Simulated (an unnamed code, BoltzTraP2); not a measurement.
## Strain and the band edges of Ga2SbP (invented, CuAu-ordered zincblende type)

Wanted: volume and shear deformation potentials of Ga2SbP (invented, CuAu-ordered zincblende type), with elastic constants from the same runs. The cell was relaxed beforehand at this level; its volume lies 2.5 % over that of the starting entry.

Calculated with the unnamed code; DFT PBEsol, scalar-relativistic, plane waves, PAW.

### 1. Starting point

Symmetry: P-4m2, No. 115, tetragonal system. The conventional cell has a = 4.075 Å, b = 4.075 Å, c = 5.796 Å, α = 90.00°, β = 90.00°, γ = 90.00°. Nearest to P lie 4 Ga at 2.41 Å. Nearest to Sb lie 4 Ga at 2.59 Å. Nearest to Ga lie 2 P at 2.41 Å and 2 Sb at 2.59 Å. Farther neighbours are not listed.

### 2. Tighter thresholds

The runs that follow take small differences, which need a base closer to rest than an ordinary relaxation gives.

Input file input.yaml:

```yaml
crystal:
  lattice:
    - [4.0754068033, 0.0, 0.0]
    - [0.0, 4.0754068033, 0.0]
    - [0.0, 0.0, 5.7962837541]
  atoms:
    - { symbol: P, position: [0.0, 0.0, 0.0] }
    - { symbol: Sb, position: [0.5, 0.5, 0.5] }
    - { symbol: Ga, position: [0.0, 0.5, 0.2234816181] }
    - { symbol: Ga, position: [0.5, 0.0, 0.7765183819] }
kpoints:
  mp_grid: { grid: [10, 10, 6] }
hamiltonian:
  xc: pbesol
scf:
  occupations: { method: gaussian, width: 0.01 }
output:
  forces: true
  stress: true
  eigenvalues: true
relax:
  adjacent_minimum: "off"
  f_tol: 0.001
  max_steps: 60
  cell: { stress_tol: 0.01 }
```

On the command line:

```sh
dft run input.yaml --threads 2 --pin off --max-ram 5120MiB --backend cpu --events-out ev --progress --plain --runs-dir out
```

Numbers of over 12 decimals in the logs are rounded to 6 here.

The program printed:

```text
Engine: dft, x86_64-unknown-linux-gnu
Pseudopotentials: kind: paw
Pseudopotential: P, paw, valence charge 5, recommended cutoff 420 eV (normal), P.paw
Pseudopotential: Sb, paw, valence charge 15, recommended cutoff 420 eV (normal), Sb.paw
Pseudopotential: Ga, paw, valence charge 13, recommended cutoff 420 eV (normal), Ga.paw
Functional definition: PBEsol
  exchange = pbesol_x
[...]
F+E_penalty+E_count = -14635.30715995 eV   max|allowed force component| = 9.034e-4 eV/Å   (the final SCF, on the basis selected at the relaxed cell)
  cell:  # Å, volume = 96.2446 Å³
    - [4.075459, 0.0, 0]
    - [0.0, 4.075459, 0]
    - [0, 0, 5.794598]
  atoms:
    - { symbol: P, position: [0, 0, 0] }
    - { symbol: Sb, position: [0.5, 0.5, 0.5] }
    - { symbol: Ga, position: [0, 0.5, 0.223467] }
    - { symbol: Ga, position: [0.5, 0, 0.776533] }
[key lines of the parts left out:]
SCF converged after 8 iterations
Free energy (F): -14635.307160 eV
Fermi energy:    7.754985 eV
P = ⅓ Tr σ = -0.0009 GPa (-0.009 kbar)
```

Run time: 18 s. Hardware: 2 threads of Intel Xeon 6975P-C (Granite Rapids), shared host; peak memory 0.56 GiB.

Little changed from the start: no atom moved by 0.005 Å and no cell edge by 0.1 %.

This step gave:

| Quantity | Value |
| --- | --- |
| free energy | -14635.3072 eV |
| pressure | -8.80e-4 GPa |
| energy per atom | -3658.8268 eV |
| volume per atom | 24.06 Å³ |
| VBM k | 0, 0, 0 |
| CBM k | 0, 0, 0 |
| gap on the ground-state mesh | 0.09879 eV |
| direct gap on the ground-state mesh | 0.09879 eV |

### 3. Effective masses

The curvature is taken from levels at small steps around each extremum, in 13 directions and at two step lengths.

Input file input.yaml:

```yaml
crystal:
  lattice:
    - [4.0754586524, 0.0, 0.0]
    - [0.0, 4.0754586524, 0.0]
    - [0.0, 0.0, 5.7945981368]
  atoms:
    - { symbol: P, position: [0.0, 0.0, 0.0] }
    - { symbol: Sb, position: [0.5, 0.5, 0.5] }
    - { symbol: Ga, position: [0.0, 0.5, 0.2234669371] }
    - { symbol: Ga, position: [0.5, 0.0, 0.7765330629] }
kpoints:
  mp_grid: { grid: [10, 10, 6] }
hamiltonian:
  xc: pbesol
scf:
  occupations: { method: gaussian, width: 0.01 }
  n_extra_bands: 10
output:
  eigenvalues: true
  eigenstates:
    kpoints:
      - [0.0, 0.0, 0.0]
      - [0.005189035, 0.0, 0.0]
      - [0.0, 0.005189035, 0.0]
      - [0.0, 0.0, 0.007377911]
      - [0.003669202, 0.003669202, 0.0]
      - [0.003669202, -0.003669202, 0.0]
      - [0.003669202, 0.0, 0.005216971]
      - [0.003669202, 0.0, -0.005216971]
      [... 257 more points cut here ...]
checkpoint:
  read: start.run
  write: ck
  compress: false
  write_wavefunctions: false
  write_every: 100000
```

The program printed:

```text
Warning: checkpoint.read: basis.xc_grid differs: saved 2, current 1 (points along each axis for each point of the dense box; where the key is left out runs that use forces, runs that use the stress, dielectric runs by a finite field, finite-displacement phonons, runs of phonons.displacement_patterns under a GGA or a meta-GGA, phonons by method: dfpt, dielectric runs by the response, runs on support functions, runs on [...]
[...]
--- Band table (eV; the first three rows and the last of 84) ---
  k-point 0: bands = [... 19 lower, 4.6470, 7.4407, 7.7052, 7.7052, 7.8040, 8.5684, 9.3601, 10.7943, ... 6 higher]
  k-point 1: bands = [... 19 lower, 4.7329, 6.3043, 7.3827, 7.3827, 8.3287, 8.8974, 9.7473, 10.7587, ... 6 higher]
  k-point 2: bands = [... 19 lower, 4.9501, 4.9501, 6.8084, 6.8084, 8.4931, 9.3107, 10.1182, 11.0299, ... 6 higher]
  k-point 83: bands = [... 19 lower, 3.9854, 3.9854, 4.0967, 4.2034, 11.5697, 11.5697, 11.7226, 12.0666, ... 6 higher]
[key lines of the parts left out:]
SCF converged after 3 iterations
Free energy (F): -14635.307156 eV
Fermi energy:    7.754984 eV
```

Elapsed: 18 s, on 2 threads; peak memory 0.71 GiB; 35 s of CPU time.

Numbers from this step:

```
gap                                 : 0.0988 eV
gap on the ground-state mesh        : 0.09878 eV
direct gap on the ground-state mesh : 0.09878 eV
least direct gap at the extrema     : 0.0988 eV
```

Principal masses from central differences at 0.008 and 0.03 1/Å; none where several bands meet, where no mass tensor could be fitted or where the gap at the point is too small for a parabola. Band extrema:

```csv
band,point,k1,k2,k3,valleys in the zone,degeneracy,E - E_VBM (eV),direct gap there (eV),m1 (m_e),m2 (m_e),m3 (m_e),DOS mass of one valley (m_e),conductivity mass (m_e),non-parabolicity (1/eV)
conduction,Γ,0,0,0,1,1,0.0988,0.0988,-,-,-,-,-,-
conduction,R,0,-0.5,-0.5,2,1,0.2378,0.7682,0.119,0.154,0.229,0.161,0.156,1
conduction,M,-0.5,-0.5,0,1,1,0.7391,3.274,0.177,0.391,0.391,0.3,0.278,-
valence,Γ,0,0,0,1,2,0,0.0988,-,-,-,-,-,-
valence,R,0,-0.5,-0.5,2,1,-0.5304,0.7682,0.0756,1.12,2.81,0.619,0.207,1.1
```

The refined gap is 0.099 eV, within a few meV of the value on the ground-state mesh. Spin–orbit coupling is left out, and with these heavy atoms it can move the edges and change the masses.

### 4. Strained cell: uniform, +0.5 %

Uniform scaling of the cell gives the volume potentials and the stiffness against it.

The cell differs from the one that the last finished run ended in (a 4.075 → 4.096 Å, b 4.075 → 4.096 Å, c 5.795 → 5.824 Å).

Input file input.yaml:

```yaml
crystal:
  lattice:
    - [4.0958359457, 0.0, 0.0]
    - [0.0, 4.0958359457, 0.0]
    - [0.0, 0.0, 5.8235711275]
  atoms:
    - { symbol: P, position: [0.0, 0.0, 0.0] }
    - { symbol: Sb, position: [0.5, 0.5, 0.5] }
    - { symbol: Ga, position: [0.0, 0.5, 0.2234669371] }
    - { symbol: Ga, position: [0.5, 0.0, 0.7765330629] }
kpoints:
  mp_grid: { grid: [8, 8, 6] }
hamiltonian:
  xc: pbesol
scf:
  occupations: { method: gaussian, width: 0.01 }
  n_extra_bands: 8
output:
  forces: true
  stress: true
  eigenvalues: true
  eigenstates:
    kpoints:
      - [0.0, 0.0, 0.0]
      - [0.0, 0.5, 0.5]
      - [0.5, 0.0, 0.5]
      - [0.5, 0.5, 0.0]
      - [0.0, 0.0, 0.0]
  write_potential: true
  volumetric_format: npy
relax:
  adjacent_minimum: "off"
  f_tol: 0.002
  max_steps: 30
```

The program printed:

```text
[...]
k-point 59: bands = [... 19 lower, 3.8613, 3.8613, 3.9740, 4.0812, 11.3195, 11.3195, 11.5259, 11.8662, ... 4 higher]
--- Relaxed structure (3 steps of the walk, 3 accepted, 0 SCFs on fresh bases) ---
  F+E_penalty+E_count = -14635.29965221 eV   max|allowed force component| = 1.509e-5 eV/Å
  atoms:
    - { symbol: P, position: [0, 0.0, 0] }
    - { symbol: Sb, position: [0.5, 0.5, 0.500000] }
    - { symbol: Ga, position: [0, 0.5, 0.223751] }
    - { symbol: Ga, position: [0.5, 0.0, 0.776249] }
[key lines of the parts left out:]
SCF converged after 3 iterations
Free energy (F): -14635.299652 eV
Fermi energy:    7.532415 eV
P = ⅓ Tr σ = -0.9454 GPa (-9.454 kbar)
```

The job ended after 13 s (2 threads; peak memory 0.53 GiB; 25 s of CPU time).

Hardly anything moved in the relaxation; the energy changed by under 0.2 meV an atom.

From the run's Fermi level; bands 1 to 23 are filled. Levels at the listed points:

```csv
k1,k2,k3,band 21 (eV),band 22 (eV),band 23 (eV),band 24 (eV),band 25 (eV),band 26 (eV)
0,0,0,-0.2841,-0.0241,-0.0241,0.0227,0.8645,1.605
0,0.5,0.5,-1.442,-1.323,-0.5443,0.1891,1.046,3.562
0.5,0,0.5,-1.442,-1.323,-0.5443,0.1891,1.046,3.562
0.5,0.5,0,-2.842,-2.842,-2.513,0.7555,1.02,1.02
0,0,0,-0.2841,-0.0241,-0.0241,0.0227,0.8645,1.605
```

The pressure is -0.95 GPa.

### 5. Strained cell: uniform, -0.5 %

The opposite sign, so that central differences cancel the even orders.

The cell differs from the one that the last finished run ended in (a 4.096 → 4.055 Å, b 4.096 → 4.055 Å, c 5.824 → 5.766 Å).

Changes to input.yaml since step 4:

```diff
@@ -2,5 +2,5 @@
   lattice:
-    - [4.0958359457, 0.0, 0.0]
-    - [0.0, 4.0958359457, 0.0]
-    - [0.0, 0.0, 5.8235711275]
+    - [4.0550813592, 0.0, 0.0]
+    - [0.0, 4.0550813592, 0.0]
+    - [0.0, 0.0, 5.7656251461]
   atoms:
```

The program printed:

```text
[...]
Crystal: 4 atoms, lattice volume = 94.808 Å³
Basis set: ecut = 420 eV, 1875 PW (Γ), exchange–correlation on 60×60×80 points (8 copies of the dense FFT grid, shifted against one another)
Bands: 31, of which v1, the nominal top of the filled ones, is band 23 counted from 1 (22 counted from 0)
Symmetry: 8 space group operations
[...]
k-point 59: bands = [... 19 lower, 4.1129, 4.1129, 4.2220, 4.3285, 11.8249, 11.8249, 11.9233, 12.2721, ... 4 higher]
--- Relaxed structure (3 steps of the walk, 3 accepted, 0 SCFs on fresh bases) ---
  F+E_penalty+E_count = -14635.29965573 eV   max|allowed force component| = 1.563e-5 eV/Å
  atoms:
    - { symbol: P, position: [0, 0.0, 0] }
    - { symbol: Sb, position: [0.5, 0.5, 0.500000] }
    - { symbol: Ga, position: [0, 0.5, 0.223205] }
    - { symbol: Ga, position: [0.5, 0.0, 0.776795] }
[key lines of the parts left out:]
SCF converged after 4 iterations
Free energy (F): -14635.299656 eV
Fermi energy:    7.979762 eV
P = ⅓ Tr σ = 1.0012 GPa (10.012 kbar)
```

It took 12 s on 2 threads; peak memory 0.52 GiB.

Hardly anything moved in the relaxation; the energy changed by under 0.2 meV an atom.

From the run's Fermi level; bands 1 to 23 are filled. Levels at the listed points:

```csv
k1,k2,k3,band 21 (eV),band 22 (eV),band 23 (eV),band 24 (eV),band 25 (eV),band 26 (eV)
0,0,0,-0.3419,-0.0721,-0.0721,0.0716,0.7636,1.615
0,0.5,0.5,-1.549,-1.422,-0.6131,0.19,1.081,3.483
0.5,0,0.5,-1.549,-1.422,-0.6131,0.19,1.081,3.483
0.5,0.5,0,-3.002,-3.002,-2.655,0.6253,0.9339,0.9339
0,0,0,-0.3419,-0.0721,-0.0721,0.0716,0.7636,1.615
```

The pressure is 1.00 GPa.

### 6. Strained cell: along x, +0.5 %

A stretch along x gives the potentials and stresses for that axis.

The cell differs from the one that the last finished run ended in (a 4.055 → 4.096 Å, b 4.055 → 4.075 Å, c 5.766 → 5.795 Å).

Changes to input.yaml since step 5:

```diff
@@ -2,5 +2,5 @@
   lattice:
-    - [4.0550813592, 0.0, 0.0]
-    - [0.0, 4.0550813592, 0.0]
-    - [0.0, 0.0, 5.7656251461]
+    - [4.0958359457, 0.0, 0.0]
+    - [0.0, 4.0754586524, 0.0]
+    - [0.0, 0.0, 5.7945981368]
   atoms:
```

The program printed:

```text
[...]
Crystal: 4 atoms, lattice volume = 96.726 Å³
Basis set: ecut = 420 eV, 1891 PW (Γ), exchange–correlation on 60×60×80 points (8 copies of the dense FFT grid, shifted against one another)
Bands: 31, of which v1, the nominal top of the filled ones, is band 23 counted from 1 (22 counted from 0)
Symmetry: 4 space group operations
[...]
k-point 99: bands = [... 19 lower, 3.9417, 3.9468, 4.0574, 4.1598, 11.4915, 11.5154, 11.6701, 12.0168, ... 4 higher]
--- Relaxed structure (5 steps of the walk, 5 accepted, 0 SCFs on fresh bases) ---
  F+E_penalty+E_count = -14635.30312101 eV   max|allowed force component| = 4.606e-5 eV/Å
  atoms:
    - { symbol: P, position: [0.0, 0.0, -0.000287297] }
    - { symbol: Sb, position: [0.5, 0.5, 0.499608] }
    - { symbol: Ga, position: [0.0, 0.5, 0.223891] }
    - { symbol: Ga, position: [0.5, 0.0, 0.776789] }
[key lines of the parts left out:]
SCF converged after 2 iterations
Free energy (F): -14635.303121 eV
Fermi energy:    7.686640 eV
P = ⅓ Tr σ = -0.3266 GPa (-3.266 kbar)
```

Run time: 29 s. Hardware: 2 threads; peak memory 0.6 GiB.

Hardly anything moved in the relaxation; the energy changed by under 0.2 meV an atom.

From the run's Fermi level; bands 1 to 23 are filled. Levels at the listed points:

```csv
k1,k2,k3,band 21 (eV),band 22 (eV),band 23 (eV),band 24 (eV),band 25 (eV),band 26 (eV)
0,0,0,-0.3015,-0.0749,-0.0309,0.0309,0.8118,1.591
0,0.5,0.5,-1.479,-1.358,-0.6098,0.1525,1.035,3.539
0.5,0,0.5,-1.469,-1.349,-0.5623,0.2057,1.074,3.542
0.5,0.5,0,-2.896,-2.895,-2.563,0.7112,0.9869,0.998
0,0,0,-0.3015,-0.0749,-0.0309,0.0309,0.8118,1.591
```

### 7. Strained cell: along x, -0.5 %

The opposite sign, so that central differences cancel the even orders.

The cell differs from the one that the last finished run ended in (a 4.096 → 4.055 Å).

Changes to input.yaml since step 6:

```diff
@@ -2,3 +2,3 @@
   lattice:
-    - [4.0958359457, 0.0, 0.0]
+    - [4.0550813592, 0.0, 0.0]
     - [0.0, 4.0754586524, 0.0]
```

The program printed:

```text
[...]
Crystal: 4 atoms, lattice volume = 95.763 Å³
Basis set: ecut = 420 eV, 1875 PW (Γ), exchange–correlation on 60×60×80 points (8 copies of the dense FFT grid, shifted against one another)
Bands: 31, of which v1, the nominal top of the filled ones, is band 23 counted from 1 (22 counted from 0)
Symmetry: 4 space group operations
[...]
k-point 99: bands = [... 19 lower, 4.0254, 4.0304, 4.1365, 4.2482, 11.6251, 11.6490, 11.7757, 12.1179, ... 4 higher]
--- Relaxed structure (5 steps of the walk, 5 accepted, 0 SCFs on fresh bases) ---
  F+E_penalty+E_count = -14635.30307629 eV   max|allowed force component| = 6.897e-5 eV/Å
  atoms:
    - { symbol: P, position: [0.0, 0.0, 0.000299471] }
    - { symbol: Sb, position: [0.5, 0.5, 0.500399] }
    - { symbol: Ga, position: [0.0, 0.5, 0.223061] }
    - { symbol: Ga, position: [0.5, 0.0, 0.776241] }
[key lines of the parts left out:]
SCF converged after 2 iterations
Free energy (F): -14635.303076 eV
Fermi energy:    7.845664 eV
P = ⅓ Tr σ = 0.3192 GPa (3.192 kbar)
```

Elapsed: 28 s, on 2 threads; peak memory 0.61 GiB; 55 s of CPU time.

Hardly anything moved in the relaxation; the energy changed by under 0.2 meV an atom.

From the run's Fermi level; bands 1 to 23 are filled. Levels at the listed points:

```csv
k1,k2,k3,band 21 (eV),band 22 (eV),band 23 (eV),band 24 (eV),band 25 (eV),band 26 (eV)
0,0,0,-0.3493,-0.0895,-0.0435,0.0435,0.7951,1.599
0,0.5,0.5,-1.536,-1.411,-0.5696,0.2028,1.066,3.484
0.5,0,0.5,-1.545,-1.419,-0.6186,0.1489,1.028,3.478
0.5,0.5,0,-2.972,-2.971,-2.627,0.6467,0.9337,0.9448
0,0,0,-0.3493,-0.0895,-0.0435,0.0435,0.7951,1.599
```

### 8. Strained cell: along z, +0.5 %

A stretch along z gives the potentials and stresses for that axis.

The cell differs from the one that the last finished run ended in (a 4.055 → 4.075 Å, c 5.795 → 5.824 Å).

Changes to input.yaml since step 7:

```diff
@@ -2,5 +2,5 @@
   lattice:
-    - [4.0550813592, 0.0, 0.0]
+    - [4.0754586524, 0.0, 0.0]
     - [0.0, 4.0754586524, 0.0]
-    - [0.0, 0.0, 5.7945981368]
+    - [0.0, 0.0, 5.8235711275]
   atoms:
```

The program printed:

```text
[...]
Crystal: 4 atoms, lattice volume = 96.726 Å³
Basis set: ecut = 420 eV, 1891 PW (Γ), exchange–correlation on 60×60×80 points (8 copies of the dense FFT grid, shifted against one another)
Bands: 31, of which v1, the nominal top of the filled ones, is band 23 counted from 1 (22 counted from 0)
Symmetry: 8 space group operations
[...]
k-point 59: bands = [... 19 lower, 3.9440, 3.9440, 4.0520, 4.1687, 11.4517, 11.4517, 11.6304, 11.9661, ... 4 higher]
--- Relaxed structure (3 steps of the walk, 3 accepted, 0 SCFs on fresh bases) ---
  F+E_penalty+E_count = -14635.30315482 eV   max|allowed force component| = 1.235e-5 eV/Å
  atoms:
    - { symbol: P, position: [0, 0.0, 0.0] }
    - { symbol: Sb, position: [0.5, 0.5, 0.500000] }
    - { symbol: Ga, position: [0, 0.5, 0.223609] }
    - { symbol: Ga, position: [0.5, 0.0, 0.776391] }
[key lines of the parts left out:]
SCF converged after 3 iterations
Free energy (F): -14635.303155 eV
Fermi energy:    7.690141 eV
P = ⅓ Tr σ = -0.3311 GPa (-3.311 kbar)
```

It took 12 s on 2 threads; peak memory 0.53 GiB; 24 s of CPU time.

(Continued in part 2 of 2.)

[Launcher and loader lines and one remark on files are left out of these logs.]

[Logs are printed without paths, hosts, clocks, repeated set-up lines and the standing remarks that a program may print on its own settings, such as how far it seeks lower states.]

[Hosts, paths, dates, database ids (printed as entryN), source tags and the programs' standing remarks are cut or masked in the printed files.]
